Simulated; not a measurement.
# The Ta2NOS MXene monolayer between two gates, part 2 of 3

How does the Ta2NOS MXene monolayer take up charge from its gate?

Plane-wave DFT, PBE-D3(BJ), built-in PAW.

So far. Step 2 (Relaxing the slab): The lattice constant a goes from 3.155 to 3.191 Å.

### 3. Gated layer, added electrons 0, start network

The slab is cut off from its images along the normal. A charged sheet stands for each gate, the layer takes the opposite charge, and a barrier ahead of the sheet keeps electrons from leaking to it. The uncharged case sets the zero; a dense mesh is needed because few carriers fill a small part of the zone.

The cell differs from the one that the last finished run ended in (c 42.033 → 40.522 Å).

File input.yaml:

```yaml
crystal:
  lattice:
    - [3.1912919645, 0.0, 0.0]
    - [-1.5956459822, 2.7637399121, 0.0]
    - [0.0, 0.0, 40.5220353486]
  atoms:
    - { symbol: S, position: [0.3333333333, 0.6666666667, 0.4380332786] }
    - { symbol: Ta, position: [0.6666666667, 0.3333333333, 0.4780560827] }
    - { symbol: "N", position: [0.0, 0.0, 0.5086289601] }
    - { symbol: Ta, position: [0.3333333333, 0.6666666667, 0.5360456327] }
    - { symbol: O, position: [0.6666666667, 0.3333333333, 0.5619667214] }
  periodic: [true, true, false]
  symmetry: { detect: true }
kpoints:
  mp_grid: { grid: [54, 54, 1] }
  band_path:
    path: [[0, 0, 0], [0.5, 0, 0], [0.33333333, 0.33333333, 0], [0, 0, 0]]
    npoints: 16
hamiltonian:
  xc: pbe
  dispersion: d3bj
scf:
  occupations: { method: fermi_dirac, width: 0.02585 }
  convergence: { dr2_threshold: 1.0e-10 }
output:
  forces: true
  eigenvalues: true
  dos: { projected: true, e_range: [-3, 3], de: 0.01 }
  write_potential: true
  write_density: true
  volumetric_format: npy
  elf: true
external_charges:
  - { charge: 0, barrier: 10, axis: 3, height: 26.272, sigma: 0.25 }
  - { charge: 0, barrier: 10, axis: 3, height: 14.25, sigma: 0.25 }
```

On the command line:

```bash
> dft run input.yaml --threads 4 --pin off --max-ram 12288MiB --backend cpu --events-out ev --progress --plain --runs-dir out
```

Numbers of over 12 decimals in the logs are rounded to 6 here.

The log of the run:

```text
[...]
Crystal: 5 atoms, lattice volume = 357.400 Å³
Basis set: ecut = 420 eV, 7071 PW (Γ), exchange–correlation on 48×48×576 points (8 copies of the dense FFT grid, shifted against one another)
Bands: 27, of which v1, the nominal top of the filled ones, is band 22 counted from 1 (21 counted from 0)
Symmetry: 6 space group operations
[...]
k-points: 271 of 2916 (time reversal used)
[...]
SCF iter   1: F=—  HF=-21724.002198 eV  |F-HF|=—  |Δ(HF+E_count)|=         —  Δρ=2.67e-3  dr2=5.08e-2  ethr=1.77e-3  ⟨swp⟩=16.3  Hψ=71850  notcnv=0
[...]
SCF iter  10: F=-21724.000070 eV  HF=-21724.000070 eV  |F-HF|=3.64e-12  |Δ(HF+E_count)|=   2.07e-9  Δρ=6.20e-8  dr2=1.39e-11  ethr=1.00e-12  ⟨swp⟩=24.4  Hψ=79832  notcnv=0
SCF 1 converged in 10 iterations: F = -21724.000070 eV  dr2 = 1.39e-11
[...]
NSCF: frozen V_eff on 49 k-points
WARN: The output density's exchange-correlation potential varies sharply where the density is thin. Do not read a vacuum level from v_tot or v_xc, or from such a field of the output density. On a cell that repeats whose density bears no net charge and no dipole along the vacuum's axis use v_es (v_loc + v_h of the components); under efield.dipole_correction with no amplitude use v_es + v_field, which holds any externa [...]
SCF converged after 10 iterations
Free energy (F): -21724.000070 eV
[...]
Internal energy: -21723.997360 eV  (E = F + TS)
E sigma→0 (E₀):  -21723.998715 eV
Entropy (-TS):   -0.002710 eV (-0.542 meV/atom)
Fermi energy:    -5.048059 eV
[...]
--- Forces (eV/Å), atoms and charges each counted from 1 ---
  atom   1  S      0.00000000     0.00000000     0.01273001
  atom   2  Ta    -0.00000000    -0.00000000    -0.02568173
  atom   3  N      0.00000000     0.00000000     0.00391100
  atom   4  Ta    -0.00000000    -0.00000000     0.01345845
  atom   5  O     -0.00000000    -0.00000000    -0.00145074
  external charge   1     0.00000000     0.00000000     0.00077852
  external charge   2     0.00000000     0.00000000    -0.00374356
  max |Σ_I F_I| component, the external charges' with the atoms': 1.96e-6 eV/Å
--- Band table (eV; the first three rows and the last of 271) ---
  k-point 0: bands = [... 18 lower, -6.7153, -6.7153, -6.2068, -6.2068, -5.6796, -4.0923, -3.6381, -3.6381, ... 1 higher]
  k-point 1: bands = [... 18 lower, -6.7672, -6.7443, -6.1834, -6.1717, -5.6688, -4.0898, -3.6345, -3.6278, ... 1 higher]
  k-point 2: bands = [... 18 lower, -6.8901, -6.8133, -6.1490, -6.0846, -5.6311, -4.0809, -3.6230, -3.5990, ... 1 higher]
  k-point 270: bands = [... 18 lower, -9.4685, -8.9294, -5.4835, -4.7613, -4.5051, -2.8194, -2.4648, -2.1231, ... 1 higher]
```

Run time: 1.8 min. Hardware: 4 threads of Arm Neoverse V2, shared host; peak memory 2.1 GiB; 7.2 min of CPU time.

Numbers from this step:

```
energy at zero smearing                                                             : -21723.9987 eV
potential beyond the upper barrier and gate, less the barrier, from the Fermi level : 5.043 eV
```

Running mean over a fixed 2.7 Å (it still follows the layers) of the planar mean; beyond a gate it holds the 10 eV model barrier. Table of electron's electrostatic potential energy less the Fermi level by z:

z (Å), electron's electrostatic potential energy less the Fermi level (eV) and a bar from the least value:
```
        4       15.1 ##############################
        6       15.1 ##############################
        8       15.1 ##############################
       10       15.1 ##############################
       12       15.1 ##############################
       14       11.0 ##########################
       16        3.6 ##################
       18       -7.4 ######
       20      -13.4 
       22      -12.3 #
       24        2.2 ################
       26        9.0 ########################
       28       15.0 ##############################
       30       15.0 ##############################
       32       15.0 ##############################
       34       15.0 ##############################
       36       15.0 ##############################
```

The density of states has structure finer than the step of the table below, so its rows give means over 0.1 eV, whole bins alone (the curve runs from -3 to 2 eV). Peaks (eV: height): -2.40: 2.33, -1.25: 2.40, -0.73: 2.40, 1.02: 4.52, 1.26: 5.87, 1.70: 8.87.

Table of density of states by energy, zero at the Fermi level; means over each step:

| energy (eV) | density of states (states/eV a cell) |
| --- | --- |
| -2.9 | 1.74 |
| -2.8 | 1.77 |
| -2.7 | 1.82 |
| -2.6 | 1.91 |
| -2.5 | 1.87 |
| -2.4 | 2.17 |
| -2.3 | 2.03 |
| -2.2 | 1.75 |
| -2.1 | 1.56 |
| -2.0 | 1.47 |
| -1.9 | 1.43 |
| -1.8 | 1.41 |
| -1.7 | 1.36 |
| -1.6 | 1.30 |
| -1.5 | 1.35 |
| -1.4 | 1.43 |
| -1.3 | 1.69 |
| -1.2 | 1.61 |
| -1.1 | 1.63 |
| -1.0 | 0.967 |
| -0.9 | 0.940 |
| -0.8 | 1.17 |
| -0.7 | 1.76 |
| -0.6 | 1.49 |
| -0.5 | 1.38 |
| -0.4 | 1.16 |
| -0.3 | 1.15 |
| -0.2 | 1.18 |
| -0.1 | 1.22 |
| 0.0 | 1.25 |
| 0.1 | 1.30 |
| 0.2 | 1.40 |
| 0.3 | 1.45 |
| 0.4 | 1.27 |
| 0.5 | 1.23 |
| 0.6 | 1.31 |
| 0.7 | 1.35 |
| 0.8 | 1.42 |
| 0.9 | 1.50 |
| 1.0 | 3.53 |
| 1.1 | 3.00 |
| 1.2 | 3.71 |
| 1.3 | 4.81 |
| 1.4 | 3.85 |
| 1.5 | 3.96 |
| 1.6 | 4.22 |
| 1.7 | 6.58 |
| 1.8 | 3.18 |
| 1.9 | 2.33 |

Projected DOS per atom over height of the atomic layer and energy from the Fermi level. Layers: S Ta N Ta O from below.

Values in states/eV, 22 rows by 5 columns, each cell a mean:
```
0.11 0.84 0.23 1.22 0.12
0.17 1.29 0.43 3.08 0.17
0.15 1.14 0.36 2.15 0.16
0.19 1.11 0.40 1.86 0.15
0.11 0.72 0.30 1.32 0.12
0.08 0.43 0.13 0.64 0.08
0.09 0.41 0.11 0.54 0.08
0.13 0.47 0.11 0.56 0.10
0.13 0.46 0.09 0.47 0.10
0.14 0.43 0.08 0.42 0.10
0.17 0.41 0.08 0.41 0.09
0.27 0.46 0.12 0.55 0.12
0.22 0.30 0.10 0.39 0.10
0.24 0.44 0.09 0.43 0.12
0.28 0.57 0.09 0.49 0.15
0.29 0.44 0.08 0.35 0.15
0.37 0.44 0.08 0.30 0.17
0.48 0.47 0.08 0.26 0.16
0.76 0.59 0.08 0.20 0.13
1.06 0.64 0.08 0.12 0.10
1.03 0.54 0.08 0.08 0.09
1.08 0.44 0.09 0.04 0.07
```
Columns: height of the atomic layer (Å) from 17.8 to 22.8 (not evenly spaced); rows upwards: energy from the Fermi level (eV) from -2.98 to 1.97.

Electronic bands along the path, in eV, zero at the Fermi level:

| point | band 18 | band 19 | band 20 | band 21 | band 22 | band 23 | band 24 | band 25 |
| --- | --- | --- | --- | --- | --- | --- | --- | --- |
| Γ | -3.47 | -1.67 | -1.67 | -1.16 | -1.16 | -0.63 | 0.96 | 1.41 |
| halfway | -4.41 | -3.25 | -2.33 | -2.05 | 0.33 | 0.52 | 1.24 | 2.41 |
| M | -4.97 | -3.51 | -2.50 | -2.44 | 0.97 | 1.55 | 1.75 | 3.11 |
| halfway | -4.72 | -4.11 | -3.35 | -1.44 | 0.90 | 1.23 | 1.71 | 2.89 |
| K | -4.87 | -4.42 | -3.88 | -0.44 | 0.29 | 0.54 | 2.23 | 2.58 |
| halfway | -4.26 | -3.63 | -2.87 | -1.05 | -0.81 | 1.40 | 1.83 | 2.00 |
| Γ | -3.47 | -1.67 | -1.67 | -1.16 | -1.16 | -0.63 | 0.96 | 1.41 |

Electrostatic potential energy in the ca plane at fractional y = 0.333, with atoms of Ta and O within 0.2 Å of it. With pseudopotentials it is smooth inside the atoms' cores, unlike the true potential.

Ten even steps from '0' (-50 eV) to '9' (10 eV), each cell a mean:
```
99999999999888888877775322466666666788888889
99999999999888888887763000156777411588888889
99999999999888888888762000046777200378888889
99999999999888888887764000256777512588888889
99999999999888888877776423566666667788888889
99999999999888888876667666666544567788888889
99999999999888888776667777776543567788888889
99999999999888888877666666666654567788888889
```
Columns run along c (16.0 Å, from fractional 0.26 to 0.66 of the cell; values clipped at the 3rd and 97th percentile), rows up along a (3.2 Å). Atoms in or near the plane, at fractional coordinates: Ta at (0.48, 0.67), O at (0.56, 0.67).

Valence density in the ca plane at fractional y = 0.333, with atoms of Ta and O within 0.2 Å of it. It is the smooth field of the valence electrons, not physical close to the nuclei.

Ten steps, logarithmic in the rise over the least value, from '0' (0.0 e/Å³) to '9' (6.4 e/Å³), each cell a mean:
```
00000000000001233446765433345554200000000000
00000000000000122368997432347887310000000000
00000000000000112479898532348998410000000000
00000000000000123368987433346886310000000000
00000000000001234446664433344553200000000000
00000000000012344443334444554321000000000000
00000000000012345443334455554311000000000000
00000000000012344443444444444322100000000000
```
Columns run along c (16.0 Å, from fractional 0.30 to 0.69 of the cell), rows up along a (3.2 Å). Atoms in or near the plane, at fractional coordinates: Ta at (0.48, 0.67), O at (0.56, 0.67).

ELF in the ca plane at fractional y = 0.333, with atoms of Ta and O within 0.2 Å of it. It is the smooth field of the valence electrons, not physical close to the nuclei.

Ten even steps from '0' (0.00) to '9' (0.84), each cell a mean:
```
00000000000012456424652232125888521000000000
00000000000000112257676222258889852000000000
00000000000000011166148322268569962000000000
00000000000000123247786222148899842000000000
00000000000013566534542332114787520000000000
00000000000247889852123552222222100000000000
00000000000258999874235652342100000000000000
00000000000146888852113552221232100000000000
```
Columns run along c (16.0 Å, from fractional 0.30 to 0.69 of the cell), rows up along a (3.2 Å). Atoms in or near the plane, at fractional coordinates: Ta at (0.48, 0.67), O at (0.56, 0.67).

There is no gap.

### 4. Gated layer, added electrons 1×10¹³ per cm², start atoms

input.yaml, the sections that differ from step 3:

```yaml
total_charge: -0.00882
kpoints:
  mp_grid: { grid: [54, 54, 1] }
output:
  forces: true
  eigenvalues: true
  write_potential: true
  write_density: true
  volumetric_format: npy
external_charges:
  - { charge: 0, barrier: 10, axis: 3, height: 26.272, sigma: 0.25 }
  - { charge: 0.00441, axis: 3, height: 27.772, sigma: 0.5 }
  - { charge: 0, barrier: 10, axis: 3, height: 14.25, sigma: 0.25 }
  - { charge: 0.00441, axis: 3, height: 12.75, sigma: 0.5 }
# crystal, hamiltonian, scf: as in step 3
```

The log of the run:

```text
[...]
Crystal: 5 atoms, lattice volume = 357.400 Å³
Basis set: ecut = 420 eV, 7071 PW (Γ), exchange–correlation on 48×48×576 points (8 copies of the dense FFT grid, shifted against one another)
Bands: 27, of which v1, the nominal top of the filled ones, is band 22 counted from 1 (21 counted from 0)
Symmetry: 6 space group operations
[...]
k-points: 271 of 2916 (time reversal used)
[...]
SCF iter   1: F=—  HF=-21727.782098 eV  |F-HF|=—  |Δ(HF+E_count)|=         —  Δρ=5.70e-2  dr2=1.41e1  ethr=3.10e-3  ⟨swp⟩=15.8  Hψ=68934  notcnv=0
[...]
SCF iter  12: F=-21724.042983 eV  HF=-21724.042983 eV  |F-HF|=2.11e-10  |Δ(HF+E_count)|=   7.50e-9  Δρ=7.76e-8  dr2=2.22e-11  ethr=1.00e-12  ⟨swp⟩=26.7  Hψ=83935  notcnv=0
SCF 1 converged in 12 iterations: F = -21724.042983 eV  dr2 = 2.22e-11
[...]
SCF converged after 12 iterations
Free energy (F): -21724.042983 eV
[...]
Internal energy: -21724.040252 eV  (E = F + TS)
E sigma→0 (E₀):  -21724.041618 eV
Entropy (-TS):   -0.002732 eV (-0.546 meV/atom)
Fermi energy:    -4.657743 eV
[...]
--- Forces (eV/Å), atoms and charges each counted from 1 ---
  atom   1  S      0.00000000     0.00000000     0.00876600
  atom   2  Ta    -0.00000000    -0.00000000    -0.01117312
  atom   3  N      0.00000000    -0.00000000     0.00773245
  atom   4  Ta    -0.00000000    -0.00000000    -0.03088401
  atom   5  O     -0.00000000    -0.00000000     0.02868337
  external charge   1     0.00000000     0.00000000     0.00083205
  external charge   2     0.00000000     0.00000000    -0.00019935
  external charge   3     0.00000000     0.00000000    -0.00395733
  external charge   4     0.00000000     0.00000000     0.00019932
  max |Σ_I F_I| component, the external charges' with the atoms': 6.36e-7 eV/Å
--- Band table (eV; the first three rows and the last of 271) ---
  k-point 0: bands = [... 18 lower, -6.3330, -6.3330, -5.8222, -5.8222, -5.2973, -3.7138, -3.2537, -3.2537, ... 1 higher]
  k-point 1: bands = [... 18 lower, -6.3849, -6.3619, -5.7990, -5.7872, -5.2864, -3.7112, -3.2500, -3.2435, ... 1 higher]
  k-point 2: bands = [... 18 lower, -6.5078, -6.4307, -5.7649, -5.7004, -5.2485, -3.7019, -3.2385, -3.2151, ... 1 higher]
  k-point 270: bands = [... 18 lower, -9.0899, -8.5534, -5.1008, -4.3784, -4.1212, -2.4380, -2.0838, -1.7384, ... 1 higher]
```

Wall time 1.9 min (4 threads); peak memory 2.1 GiB.

Numbers from this step:

```
energy at zero smearing                                                             : -21724.0416 eV
potential beyond the upper barrier and gate, less the barrier, from the Fermi level : 4.631 eV
```

Against the uncharged case this takes +0.39 V.

### 5. Gated layer, added electrons -1×10¹³ per cm², start atoms

Edit input.yaml of step 4 so:

```diff
@@ -13,3 +13,3 @@
   symmetry: { detect: true }
-total_charge: -0.00882
+total_charge: 0.00882
 kpoints:
@@ -30,4 +30,4 @@
   - { charge: 0, barrier: 10, axis: 3, height: 26.272, sigma: 0.25 }
-  - { charge: 0.00441, axis: 3, height: 27.772, sigma: 0.5 }
+  - { charge: -0.00441, axis: 3, height: 27.772, sigma: 0.5 }
   - { charge: 0, barrier: 10, axis: 3, height: 14.25, sigma: 0.25 }
-  - { charge: 0.00441, axis: 3, height: 12.75, sigma: 0.5 }
+  - { charge: -0.00441, axis: 3, height: 12.75, sigma: 0.5 }
```

The log of the run:

```text
[...]
Crystal: 5 atoms, lattice volume = 357.400 Å³
Basis set: ecut = 420 eV, 7071 PW (Γ), exchange–correlation on 48×48×576 points (8 copies of the dense FFT grid, shifted against one another)
Bands: 27, of which v1, the nominal top of the filled ones, is band 21 counted from 1 (20 counted from 0)
Symmetry: 6 space group operations
[...]
k-points: 271 of 2916 (time reversal used)
[...]
--- Band table (eV; the first three rows and the last of 271) ---
  k-point 0: bands = [... 17 lower, -8.8958, -7.0982, -7.0982, -6.5920, -6.5920, -6.0626, -4.4714, -4.0232, ... 2 higher]
  k-point 1: bands = [... 17 lower, -8.8886, -7.1501, -7.1273, -6.5684, -6.5567, -6.0518, -4.4691, -4.0196, ... 2 higher]
  k-point 2: bands = [... 17 lower, -8.8729, -7.2729, -7.1966, -6.5337, -6.4694, -6.0143, -4.4605, -4.0081, ... 2 higher]
  k-point 270: bands = [... 17 lower, -10.2939, -9.8476, -9.3061, -5.8668, -5.1447, -4.8896, -3.2015, -2.8464, ... 2 higher]
[key lines of the parts left out:]
SCF converged after 12 iterations
Free energy (F): -21723.953935 eV
Fermi energy:    -5.439077 eV
```

It took 1.9 min on 4 threads; peak memory 2.1 GiB.

Against the uncharged case this takes -0.39 V.

### 6. Gated layer, added electrons 3×10¹³ per cm², start atoms

Edit input.yaml of step 5 so:

```diff
@@ -13,3 +13,3 @@
   symmetry: { detect: true }
-total_charge: 0.00882
+total_charge: -0.02646
 kpoints:
@@ -30,4 +30,4 @@
   - { charge: 0, barrier: 10, axis: 3, height: 26.272, sigma: 0.25 }
-  - { charge: -0.00441, axis: 3, height: 27.772, sigma: 0.5 }
+  - { charge: 0.01323, axis: 3, height: 27.772, sigma: 0.5 }
   - { charge: 0, barrier: 10, axis: 3, height: 14.25, sigma: 0.25 }
-  - { charge: -0.00441, axis: 3, height: 12.75, sigma: 0.5 }
+  - { charge: 0.01323, axis: 3, height: 12.75, sigma: 0.5 }
```

The log of the run:

```text
[...]
Crystal: 5 atoms, lattice volume = 357.400 Å³
Basis set: ecut = 420 eV, 7071 PW (Γ), exchange–correlation on 48×48×576 points (8 copies of the dense FFT grid, shifted against one another)
Bands: 27, of which v1, the nominal top of the filled ones, is band 22 counted from 1 (21 counted from 0)
Symmetry: 6 space group operations
[...]
k-points: 271 of 2916 (time reversal used)
[...]
--- Band table (eV; the first three rows and the last of 271) ---
  k-point 0: bands = [... 18 lower, -5.5704, -5.5704, -5.0549, -5.0549, -4.5346, -2.9591, -2.4866, -2.4866, ... 1 higher]
  k-point 1: bands = [... 18 lower, -5.6222, -5.5990, -5.0320, -5.0202, -4.5236, -2.9562, -2.4830, -2.4768, ... 1 higher]
  k-point 2: bands = [... 18 lower, -5.7453, -5.6674, -4.9986, -4.9338, -4.4854, -2.9461, -2.4714, -2.4493, ... 1 higher]
  k-point 270: bands = [... 18 lower, -8.3347, -7.8033, -4.3373, -3.6146, -3.3553, -1.6771, -1.3238, -0.9710, ... 1 higher]
[key lines of the parts left out:]
SCF converged after 11 iterations
Free energy (F): -21724.119174 eV
Fermi energy:    -3.879275 eV
```

The job ended after 1.9 min (4 threads; peak memory 2.1 GiB; 7.5 min of CPU time).

Against the uncharged case this takes +1.17 V.

### 7. Gated layer, added electrons -3×10¹³ per cm², start atoms

Edit input.yaml of step 6 so:

```diff
@@ -13,3 +13,3 @@
   symmetry: { detect: true }
-total_charge: -0.02646
+total_charge: 0.02646
 kpoints:
@@ -30,4 +30,4 @@
   - { charge: 0, barrier: 10, axis: 3, height: 26.272, sigma: 0.25 }
-  - { charge: 0.01323, axis: 3, height: 27.772, sigma: 0.5 }
+  - { charge: -0.01323, axis: 3, height: 27.772, sigma: 0.5 }
   - { charge: 0, barrier: 10, axis: 3, height: 14.25, sigma: 0.25 }
-  - { charge: 0.01323, axis: 3, height: 12.75, sigma: 0.5 }
+  - { charge: -0.01323, axis: 3, height: 12.75, sigma: 0.5 }
```

The log of the run:

```text
[...]
Crystal: 5 atoms, lattice volume = 357.400 Å³
Basis set: ecut = 420 eV, 7071 PW (Γ), exchange–correlation on 48×48×576 points (8 copies of the dense FFT grid, shifted against one another)
Bands: 27, of which v1, the nominal top of the filled ones, is band 21 counted from 1 (20 counted from 0)
Symmetry: 6 space group operations
[...]
k-points: 271 of 2916 (time reversal used)
[...]
--- Band table (eV; the first three rows and the last of 271) ---
  k-point 0: bands = [... 17 lower, -9.6441, -7.8658, -7.8658, -7.3641, -7.3641, -6.8304, -5.2317, -4.7950, ... 2 higher]
  k-point 1: bands = [... 17 lower, -9.6372, -7.9178, -7.8952, -7.3402, -7.3285, -6.8197, -5.2297, -4.7914, ... 2 higher]
  k-point 2: bands = [... 17 lower, -9.6220, -8.0404, -7.9649, -7.3049, -7.2407, -6.7824, -5.2219, -4.7801, ... 2 higher]
  k-point 270: bands = [... 17 lower, -11.0397, -10.6076, -10.0611, -6.6352, -5.9134, -5.6604, -3.9673, -3.6115, ... 2 higher]
[key lines of the parts left out:]
SCF converged after 12 iterations
Free energy (F): -21723.851981 eV
Fermi energy:    -6.223078 eV
```

Elapsed: 1.9 min, on 4 threads; peak memory 2.1 GiB; 7.8 min of CPU time.

Against the uncharged case this takes -1.18 V.

(Continued in part 3 of 3.)

[Logs are printed without paths, hosts, clocks, repeated set-up lines and the standing remarks that a program may print on its own settings, such as how far it seeks lower states.]

[Hosts, paths, dates, database ids (printed as entryN), source tags and the programs' standing remarks are cut or masked in the printed files.]

[Maps of the electrostatic potential energy from the program leave out the sawtooth potential of an applied field or a dipole correction, so their vacuum need not be flat; planar profiles and work functions include it.]
